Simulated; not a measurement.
Entries from a set of simulations; values are calculated unless marked as measured.

```json
{"subject": "A hypothetical structure for CeTi2Pt2", "lattice_ang": [[-2.3339, 2.3339, 4.8625], [2.3339, -2.3339, 4.8625], [2.3339, 2.3339, -4.8625]], "atoms": [["Pt", 0.75, 0.25, 0.5], ["Pt", 0.25, 0.75, 0.5], ["Ce", 1.0, 1.0, 1.0], ["Ti", 0.641, 0.641, 0.0], ["Ti", 0.359, 0.359, 0.0]], "method": "DFT, PBE, plane-wave PAW, default files, scalar-relativistic, ferromagnetic start, cell and ions relaxed at zero pressure", "program": "unnamed code", "settings": "cutoff 420 eV, 9×9×9 k-mesh, Fermi-Dirac occupations, smearing width 0.05 eV, collinear spin, starting moments 0 0 1 1 1 μB", "cost": "1 run, 1.7 min in all on 4 threads of Intel Xeon Gold 6455B (Sapphire Rapids), shared host (the runs of this entry)", "notes": "In doubt: a part-filled 4f shell, where there is one, can sit in one of many states, so energies may not be the lowest and differences between runs may mislead; derivatives with an open 4f shell can jump between states, which bears on forces and vibrations. The run is spin-polarised, with a total moment of -0.82 μB a cell (absolute 1.08). The program’s warnings: seeded moment not kept. The f shell may be open and has no Hubbard U, so its place in energy and the volume are uncertain. Spin-orbit coupling is left out, which can matter for elements this heavy.", "results": {"space_group_relaxed": "I4/mmm", "conventional_cell": "a = 4.668, b = 4.668, c = 9.725 Å; α = 90.0°, β = 90.0°, γ = 90.0°", "volume_per_atom": "21.19 Å³ (guess 17.32)", "total_moment": "0.82 μB in the cell of 5 atoms"}}
```

[Logs are printed without paths, hosts, clocks, repeated set-up lines and the standing remarks that a program may print on its own settings, such as how far it seeks lower states.]

[Hosts, paths, dates, database ids (printed as entryN), source tags and the programs' standing remarks are cut or masked in the printed files.]
